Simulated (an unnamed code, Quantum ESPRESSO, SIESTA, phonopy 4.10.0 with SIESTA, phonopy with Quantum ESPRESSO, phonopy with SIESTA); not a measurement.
# LiBeI3 (Pm-3m): what a setting does to phonons from forces, part 2 of 3

Which setting is enough for the force constants of LiBeI3 (Pm-3m)?

Quantum ESPRESSO 7.5; DFT LDA, plane waves, GBRV ultrasoft pseudopotentials (first level; the others are named where they enter).

So far, highest optical zone-centre mode (no LO-TO term) (cm⁻¹): step 5 (force constants by phonopy, Quantum ESPRESSO LDA (own cell)) 96.3.

The structure was built from a prototype and need not be the compound's stable phase.

**7. Force constants by phonopy, cutoff 600 Ry**

Level of this step: DFT LDA, numerical atomic orbitals (SZP), PseudoDojo norm-conserving pseudopotentials converted to PSML (phonopy 4.10.0 with SIESTA).

The input, phonons.py:

```python
import numpy as np
import phonopy

ph = phonopy.load('phonopy_disp.yaml', produce_fc=False, is_nac=False)
f = np.load('forces.npy')
ph.forces = f - f.mean(axis=1, keepdims=True)
ph.produce_force_constants()
ph.symmetrize_force_constants()
ph.run_qpoints([[0, 0, 0]])
print('THz', np.round(ph.qpoints.frequencies[0], 3))
ph.set_irreps([0, 0, 0], degeneracy_tolerance=0.05)
ph.show_irreps()
```

The run is started by

```sh
$ python phonons.py
```

What it wrote:

```text
THz [-6.477 -6.477 -6.477 -5.075 -5.075 -5.075 -0.952 -0.952 -0.952 -0.
  0.     0.     3.117  3.117  3.117]

-------------------------------
  Irreducible representations
-------------------------------
q-point: [0. 0. 0.]
Point group: m-3m
Point group at q-point: m-3m

Original rotation matrices:

     1         2         3         4         5         6
 --------  --------  --------  --------  --------  --------
  1  0  0  -1  0  0   0 -1  0   0  1  0  -1  0  0   1  0  0
  0  1  0   0 -1  0   1  0  0  -1  0  0   0 -1  0   0  1  0
  0  0  1   0  0 -1   0  0  1   0  0 -1   0  0  1   0  0 -1

     7         8         9        10        11        12
 --------  --------  --------  --------  --------  --------
[...]
13        14        15        16        17        18
 --------  --------  --------  --------  --------  --------
[...]
37        38        39        40        41        42
[...]
43        44        45        46        47        48
[...]
Transformation matrix:

 1.000  0.000  0.000
 0.000  1.000  0.000
[...]
C2        sgd       C3        S6        C4        S4
[...]
C3        S6        C2        sgd       C3        S6
[...]
C4        S4        C3        S6        C4        S4
[...]
C3        S6        C2        sgd       C3        S6
 --------  --------  --------  --------  --------  --------
[...]
C2        sgd       C3        S6        C4        S4
 --------  --------  --------  --------  --------  --------
[...]
0  0 -1   0  0  1   0  0 -1   0  0  1   0  0 -1   0  0  1
  0 -1  0   0  1  0  -1  0  0   1  0  0   0  1  0   0 -1  0

Character table:

  1 (  -6.477): T1u
    ( 3,   0.0) ( 3, 180.0) ( 1,   0.0) ( 1, 180.0) ( 1, 180.0) ( 1,   0.0)
    ( 1,   0.0) ( 1, 180.0) ( 1, 180.0) ( 1,   0.0) ( 1, 180.0) ( 1,   0.0)
    ( 1, 180.0) ( 1,   0.0) ( 1, 180.0) ( 1,   0.0) ( 0,   0.0) ( 0,   0.0)
[...]
4 (  -5.075): T1u
[...]
7 (  -0.952): T2u
[...]
10 (  -0.000): T1u
[...]
13 (   3.117): T1u
[...]
( 0,   0.0) ( 0,   0.0) ( 1, 180.0) ( 1,   0.0) ( 0,   0.0) ( 0,   0.0)
    ( 1, 180.0) ( 1,   0.0) ( 0,   0.0) ( 0,   0.0) ( 1,   0.0) ( 1, 180.0)
```

The highest optical mode goes from 96 cm⁻¹ in the first run to 104 cm⁻¹ in the same cell.

**8. The two compared: Quantum ESPRESSO LDA GBRV ultrasoft 45 (own cell) and SIESTA LDA SZP, grid 600 Ry**

Both runs label their modes, so like is set beside like.

Numbers from this step:

```yaml
root_mean_square_difference: 11.77 cm⁻¹
largest_difference: 21.3 cm⁻¹
```

Optical modes, paired by symmetry label. Frequencies side by side, by row:

```csv
q (reciprocal lattice),mode,Quantum ESPRESSO LDA GBRV ultrasoft 45 (own cell) (cm⁻¹),"SIESTA LDA SZP, grid 600 Ry (cm⁻¹)"
0 0 0,1,-237.3,-216
0 0 0,2,-237.3,-216
0 0 0,3,-237.3,-216
0 0 0,4,-172.8,-169.3
0 0 0,5,-172.8,-169.3
0 0 0,6,-172.8,-169.3
0 0 0,7,-26.33,-31.74
0 0 0,8,-26.33,-31.74
0 0 0,9,-26.33,-31.74
0 0 0,13,96.32,104
0 0 0,14,96.32,104
0 0 0,15,96.32,104
```

The largest difference on the solved modes is 21.3 cm⁻¹, 9.0 % of the first level's largest frequency in size, on a mode that goes from 237i to 216i cm⁻¹.

**9. Forces on displaced atoms, cutoff 80 Ry**

The input, forces.py:

```python
import os
import numpy as np
from ase.io import read, write
from ase.units import Rydberg
from ase.calculators.siesta import Siesta
from ase.calculators.siesta.parameters import Species
from glob import glob

def calculator(label):
    return Siesta(label='siesta', directory=label, command='mpirun -n 4 siesta < PREFIX.fdf > PREFIX.out', xc='PW92', basis_set='SZP',
                  energy_shift=0.005 * Rydberg, mesh_cutoff=80 * Rydberg, spin='non-polarized', pseudo_path=os.path.abspath('pseudo'), symlink_pseudos=True,
                  species=[Species(symbol=e, basis_set='SZP', pseudopotential=e + '.psml') for e in ['Li', 'Be', 'I']],
                  fdf_arguments={'kgrid.MonkhorstPack': ['8 0 0 0.0', '0 8 0 0.0', '0 0 8 0.0'], 'SCF.DM.Tolerance': 1e-6, 'MaxSCFIterations': 200, 'SCF.MustConverge': True,
                                 'ElectronicTemperature': '0.1 eV', 'SCF.Mixer.Weight': 0.2, 'SCF.Mixer.History': 8, 'Diag.ParallelOverK': True, 'PAO.Polarization.NonPerturbative': True})

forces = []
for name in sorted(glob('POSCAR-*')):
    atoms = read(name, format='vasp')
    atoms.calc = calculator(name.replace('POSCAR', 'disp'))
    forces.append(atoms.get_forces())
    print(name, 'energy', round(atoms.get_potential_energy(), 6), 'eV  largest force', round(float(abs(forces[-1]).max()), 5), 'eV/A', flush=True)
np.save('forces.npy', np.array(forces))
```

The input, POSCAR:

```
Li Be I 
 1.0000000000000000
     5.2749931000000005    0.0000000000000000    0.0000000000000000
     0.0000000000000000    5.2749931000000005    0.0000000000000000
     0.0000000000000000    0.0000000000000000    5.2749931000000005
 Li  Be  I  
   1   1   3
Direct
  0.0000000000000000  0.0000000000000000  0.0000000000000000
  0.5000000000000000  0.5000000000000000  0.5000000000000000
  0.5000000000000000  0.5000000000000000  0.0000000000000000
  0.5000000000000000  0.0000000000000000  0.5000000000000000
  0.0000000000000000  0.5000000000000000  0.5000000000000000
```

The input, displace.py:

```python
import phonopy
from phonopy.interface.calculator import read_crystal_structure, write_supercells_with_displacements

cell, info = read_crystal_structure('POSCAR', interface_mode='vasp')
ph = phonopy.Phonopy(cell, supercell_matrix=[1, 1, 1], primitive_matrix='P')
ph.generate_displacements(distance=0.02)
write_supercells_with_displacements('vasp', ph.supercell, ph.supercells_with_displacements)
ph.save('phonopy_disp.yaml')
print(len(ph.supercells_with_displacements), 'displaced supercells of', len(ph.supercell), 'atoms')
```

The run is started by

```sh
$ python displace.py
$ python forces.py
```

What it wrote:

```text
POSCAR-001 energy -1631.926312 eV  largest force 0.01594 eV/A
POSCAR-002 energy -1631.926349 eV  largest force 0.02525 eV/A
POSCAR-003 energy -1631.925854 eV  largest force 0.04868 eV/A
```

The largest force components lie between 0.016 and 0.049 eV/Å. The forces don't sum to zero: up to 0.0043 eV/Å is left over, a ripple of the grid that the frequencies inherit.

**10. From forces to phonons, cutoff 80 Ry**

phonons.py is that of step 7.

The run is started by

```sh
$ python phonons.py
```

What it wrote:

```text
THz [-6.232 -6.232 -6.232 -5.142 -5.142 -5.142 -0.971 -0.971 -0.971 -0.
  0.     0.     3.132  3.132  3.132]

-------------------------------
  Irreducible representations
-------------------------------
q-point: [0. 0. 0.]
Point group: m-3m
Point group at q-point: m-3m

Original rotation matrices:

     1         2         3         4         5         6
 --------  --------  --------  --------  --------  --------
  1  0  0  -1  0  0   0 -1  0   0  1  0  -1  0  0   1  0  0
  0  1  0   0 -1  0   1  0  0  -1  0  0   0 -1  0   0  1  0
  0  0  1   0  0 -1   0  0  1   0  0 -1   0  0  1   0  0 -1

     7         8         9        10        11        12
 --------  --------  --------  --------  --------  --------
[...]
13        14        15        16        17        18
 --------  --------  --------  --------  --------  --------
[...]
37        38        39        40        41        42
[...]
43        44        45        46        47        48
[...]
Transformation matrix:

 1.000  0.000  0.000
 0.000  1.000  0.000
[...]
C2        sgd       C3        S6        C4        S4
[...]
C3        S6        C2        sgd       C3        S6
[...]
C4        S4        C3        S6        C4        S4
[...]
C3        S6        C2        sgd       C3        S6
 --------  --------  --------  --------  --------  --------
[...]
C2        sgd       C3        S6        C4        S4
 --------  --------  --------  --------  --------  --------
[...]
0  0 -1   0  0  1   0  0 -1   0  0  1   0  0 -1   0  0  1
  0 -1  0   0  1  0  -1  0  0   1  0  0   0  1  0   0 -1  0

Character table:

  1 (  -6.232): T1u
    ( 3,   0.0) ( 3, 180.0) ( 1,   0.0) ( 1, 180.0) ( 1, 180.0) ( 1,   0.0)
    ( 1,   0.0) ( 1, 180.0) ( 1, 180.0) ( 1,   0.0) ( 1, 180.0) ( 1,   0.0)
    ( 1, 180.0) ( 1,   0.0) ( 1, 180.0) ( 1,   0.0) ( 0,   0.0) ( 0,   0.0)
[...]
4 (  -5.142): T1u
[...]
7 (  -0.971): T2u
[...]
10 (   0.000): T1u
[...]
13 (   3.132): T1u
[...]
( 0,   0.0) ( 0,   0.0) ( 1, 180.0) ( 1,   0.0) ( 0,   0.0) ( 0,   0.0)
    ( 1, 180.0) ( 1,   0.0) ( 0,   0.0) ( 0,   0.0) ( 1,   0.0) ( 1, 180.0)
```

The highest optical mode goes from 96 cm⁻¹ in the first run to 104 cm⁻¹ in the same cell.

**11. The two compared: Quantum ESPRESSO LDA GBRV ultrasoft 45 (own cell) and SIESTA LDA SZP, grid 80 Ry**

Worked out from the results:

```
root-mean-square difference : 15.6 cm⁻¹
largest difference          : 29.47 cm⁻¹
```

Optical modes, paired by symmetry label. Frequencies side by side, by row:

```csv
q (reciprocal lattice),mode,Quantum ESPRESSO LDA GBRV ultrasoft 45 (own cell) (cm⁻¹),"SIESTA LDA SZP, grid 80 Ry (cm⁻¹)"
0 0 0,1,-237.3,-207.9
0 0 0,2,-237.3,-207.9
0 0 0,3,-237.3,-207.9
0 0 0,4,-172.8,-171.5
0 0 0,5,-172.8,-171.5
0 0 0,6,-172.8,-171.5
0 0 0,7,-26.33,-32.41
0 0 0,8,-26.33,-32.41
0 0 0,9,-26.33,-32.41
0 0 0,13,96.32,104.5
0 0 0,14,96.32,104.5
0 0 0,15,96.32,104.5
```

The largest difference on the solved modes is 29.5 cm⁻¹, 12 % of the first level's largest frequency in size, on a mode that goes from 237i to 208i cm⁻¹.

**12. Displaced cells, cutoff 150 Ry**

Changes to forces.py since step 9:

```diff
@@ -10,3 +10,3 @@
     return Siesta(label='siesta', directory=label, command='mpirun -n 4 siesta < PREFIX.fdf > PREFIX.out', xc='PW92', basis_set='SZP',
-                  energy_shift=0.005 * Rydberg, mesh_cutoff=80 * Rydberg, spin='non-polarized', pseudo_path=os.path.abspath('pseudo'), symlink_pseudos=True,
+                  energy_shift=0.005 * Rydberg, mesh_cutoff=150 * Rydberg, spin='non-polarized', pseudo_path=os.path.abspath('pseudo'), symlink_pseudos=True,
                   species=[Species(symbol=e, basis_set='SZP', pseudopotential=e + '.psml') for e in ['Li', 'Be', 'I']],
```

POSCAR is that of step 9.

displace.py is that of step 9.

The run is started by

```sh
$ python displace.py
$ python forces.py
```

What it wrote:

```text
POSCAR-001 energy -1631.925916 eV  largest force 0.01425 eV/A
POSCAR-002 energy -1631.926037 eV  largest force 0.02922 eV/A
POSCAR-003 energy -1631.925466 eV  largest force 0.04839 eV/A
```

The largest force components lie between 0.014 and 0.048 eV/Å.

**13. From forces to phonons, cutoff 150 Ry**

phonons.py is that of step 10.

The run is started by

```sh
$ python phonons.py
```

What it wrote:

```text
THz [-6.454 -6.454 -6.454 -5.046 -5.046 -5.046 -0.97  -0.97  -0.97  -0.
  0.     0.     3.128  3.128  3.128]

-------------------------------
  Irreducible representations
-------------------------------
q-point: [0. 0. 0.]
Point group: m-3m
Point group at q-point: m-3m

Original rotation matrices:

     1         2         3         4         5         6
 --------  --------  --------  --------  --------  --------
  1  0  0  -1  0  0   0 -1  0   0  1  0  -1  0  0   1  0  0
  0  1  0   0 -1  0   1  0  0  -1  0  0   0 -1  0   0  1  0
  0  0  1   0  0 -1   0  0  1   0  0 -1   0  0  1   0  0 -1

     7         8         9        10        11        12
 --------  --------  --------  --------  --------  --------
[...]
13        14        15        16        17        18
 --------  --------  --------  --------  --------  --------
[...]
37        38        39        40        41        42
[...]
43        44        45        46        47        48
[...]
Transformation matrix:

 1.000  0.000  0.000
 0.000  1.000  0.000
[...]
C2        sgd       C3        S6        C4        S4
[...]
C3        S6        C2        sgd       C3        S6
[...]
C4        S4        C3        S6        C4        S4
[...]
C3        S6        C2        sgd       C3        S6
 --------  --------  --------  --------  --------  --------
[...]
C2        sgd       C3        S6        C4        S4
 --------  --------  --------  --------  --------  --------
[...]
0  0 -1   0  0  1   0  0 -1   0  0  1   0  0 -1   0  0  1
  0 -1  0   0  1  0  -1  0  0   1  0  0   0  1  0   0 -1  0

Character table:

  1 (  -6.454): T1u
    ( 3,   0.0) ( 3, 180.0) ( 1,   0.0) ( 1, 180.0) ( 1, 180.0) ( 1,   0.0)
    ( 1,   0.0) ( 1, 180.0) ( 1, 180.0) ( 1,   0.0) ( 1, 180.0) ( 1,   0.0)
    ( 1, 180.0) ( 1,   0.0) ( 1, 180.0) ( 1,   0.0) ( 0,   0.0) ( 0,   0.0)
[...]
4 (  -5.046): T1u
[...]
7 (  -0.970): T2u
[...]
10 (  -0.000): T1u
[...]
13 (   3.128): T1u
[...]
( 0,   0.0) ( 0,   0.0) ( 1, 180.0) ( 1,   0.0) ( 0,   0.0) ( 0,   0.0)
    ( 1, 180.0) ( 1,   0.0) ( 0,   0.0) ( 0,   0.0) ( 1,   0.0) ( 1, 180.0)
```

The highest optical mode goes from 96 cm⁻¹ in the first run to 104 cm⁻¹ in the same cell.

**14. Side by side: Quantum ESPRESSO LDA GBRV ultrasoft 45 (own cell) and SIESTA LDA SZP, grid 150 Ry**

Numbers from this step:

- root-mean-square difference: 12.33 cm⁻¹
- largest difference: 22.07 cm⁻¹

Optical modes, paired by symmetry label. Frequencies side by side, by row:

```csv
q (reciprocal lattice),mode,Quantum ESPRESSO LDA GBRV ultrasoft 45 (own cell) (cm⁻¹),"SIESTA LDA SZP, grid 150 Ry (cm⁻¹)"
0 0 0,1,-237.3,-215.3
0 0 0,2,-237.3,-215.3
0 0 0,3,-237.3,-215.3
0 0 0,4,-172.8,-168.3
0 0 0,5,-172.8,-168.3
0 0 0,6,-172.8,-168.3
0 0 0,7,-26.33,-32.35
0 0 0,8,-26.33,-32.35
0 0 0,9,-26.33,-32.35
0 0 0,13,96.32,104.4
0 0 0,14,96.32,104.4
0 0 0,15,96.32,104.4
```

The largest difference on the solved modes is 22.1 cm⁻¹, 9.3 % of the first level's largest frequency in size, on a mode that goes from 237i to 215i cm⁻¹.

**15. Displaced cells, cutoff 250 Ry**

Changes to forces.py since step 12:

```diff
@@ -10,3 +10,3 @@
     return Siesta(label='siesta', directory=label, command='mpirun -n 4 siesta < PREFIX.fdf > PREFIX.out', xc='PW92', basis_set='SZP',
-                  energy_shift=0.005 * Rydberg, mesh_cutoff=150 * Rydberg, spin='non-polarized', pseudo_path=os.path.abspath('pseudo'), symlink_pseudos=True,
+                  energy_shift=0.005 * Rydberg, mesh_cutoff=250 * Rydberg, spin='non-polarized', pseudo_path=os.path.abspath('pseudo'), symlink_pseudos=True,
                   species=[Species(symbol=e, basis_set='SZP', pseudopotential=e + '.psml') for e in ['Li', 'Be', 'I']],
```

POSCAR is that of step 12.

displace.py is that of step 12.

The run is started by

```sh
$ python displace.py
$ python forces.py
```

What it wrote:

```text
POSCAR-001 energy -1631.9258 eV  largest force 0.01445 eV/A
POSCAR-002 energy -1631.925954 eV  largest force 0.02994 eV/A
POSCAR-003 energy -1631.925352 eV  largest force 0.04769 eV/A
```

The largest force components lie between 0.014 and 0.048 eV/Å.

**16. From forces to phonons, cutoff 250 Ry**

phonons.py is that of step 13.

The run is started by

```sh
$ python phonons.py
```

What it wrote:

```text
THz [-6.493 -6.493 -6.493 -5.084 -5.084 -5.084 -0.952 -0.952 -0.952 -0.
 -0.     0.     3.115  3.115  3.115]

-------------------------------
  Irreducible representations
-------------------------------
q-point: [0. 0. 0.]
Point group: m-3m
Point group at q-point: m-3m

Original rotation matrices:

     1         2         3         4         5         6
 --------  --------  --------  --------  --------  --------
  1  0  0  -1  0  0   0 -1  0   0  1  0  -1  0  0   1  0  0
  0  1  0   0 -1  0   1  0  0  -1  0  0   0 -1  0   0  1  0
  0  0  1   0  0 -1   0  0  1   0  0 -1   0  0  1   0  0 -1

     7         8         9        10        11        12
 --------  --------  --------  --------  --------  --------
[...]
13        14        15        16        17        18
 --------  --------  --------  --------  --------  --------
[...]
37        38        39        40        41        42
[...]
43        44        45        46        47        48
[...]
Transformation matrix:

 1.000  0.000  0.000
 0.000  1.000  0.000
[...]
C2        sgd       C3        S6        C4        S4
[...]
C3        S6        C2        sgd       C3        S6
[...]
C4        S4        C3        S6        C4        S4
[...]
C3        S6        C2        sgd       C3        S6
 --------  --------  --------  --------  --------  --------
[...]
C2        sgd       C3        S6        C4        S4
 --------  --------  --------  --------  --------  --------
[...]
0  0 -1   0  0  1   0  0 -1   0  0  1   0  0 -1   0  0  1
  0 -1  0   0  1  0  -1  0  0   1  0  0   0  1  0   0 -1  0

Character table:

  1 (  -6.493): T1u
    ( 3,   0.0) ( 3, 180.0) ( 1,   0.0) ( 1, 180.0) ( 1, 180.0) ( 1,   0.0)
    ( 1,   0.0) ( 1, 180.0) ( 1, 180.0) ( 1,   0.0) ( 1, 180.0) ( 1,   0.0)
    ( 1, 180.0) ( 1,   0.0) ( 1, 180.0) ( 1,   0.0) ( 0,   0.0) ( 0,   0.0)
[...]
4 (  -5.084): T1u
[...]
7 (  -0.952): T2u
[...]
10 (  -0.000): T1u
[...]
13 (   3.115): T1u
[...]
( 0,   0.0) ( 0,   0.0) ( 1, 180.0) ( 1,   0.0) ( 0,   0.0) ( 0,   0.0)
    ( 1, 180.0) ( 1,   0.0) ( 0,   0.0) ( 0,   0.0) ( 1,   0.0) ( 1, 180.0)
```

The highest optical mode goes from 96 cm⁻¹ in the first run to 104 cm⁻¹ in the same cell.

**17. The two compared: Quantum ESPRESSO LDA GBRV ultrasoft 45 (own cell) and SIESTA LDA SZP, grid 250 Ry**

Numbers from this step:

| Property | Result |
| --- | --- |
| root-mean-square difference | 11.48 cm⁻¹ |
| largest difference | 20.75 cm⁻¹ |

Optical modes, paired by symmetry label. Frequencies side by side, by row:

```csv
q (reciprocal lattice),mode,Quantum ESPRESSO LDA GBRV ultrasoft 45 (own cell) (cm⁻¹),"SIESTA LDA SZP, grid 250 Ry (cm⁻¹)"
0 0 0,1,-237.3,-216.6
0 0 0,2,-237.3,-216.6
0 0 0,3,-237.3,-216.6
0 0 0,4,-172.8,-169.6
0 0 0,5,-172.8,-169.6
0 0 0,6,-172.8,-169.6
0 0 0,7,-26.33,-31.76
0 0 0,8,-26.33,-31.76
0 0 0,9,-26.33,-31.76
0 0 0,13,96.32,103.9
0 0 0,14,96.32,103.9
0 0 0,15,96.32,103.9
```

The largest difference on the solved modes is 20.8 cm⁻¹, 8.7 % of the first level's largest frequency in size, on a mode that goes from 237i to 217i cm⁻¹.

[end of part 2 of 3]

[Host names and launcher messages were left out of these logs when they were recorded.]

[Logs are printed without paths, hosts, clocks, repeated set-up lines and the standing remarks that a program may print on its own settings, such as how far it seeks lower states.]

[Hosts, paths, dates, database ids (printed as entryN), source tags and the programs' standing remarks are cut or masked in the printed files.]
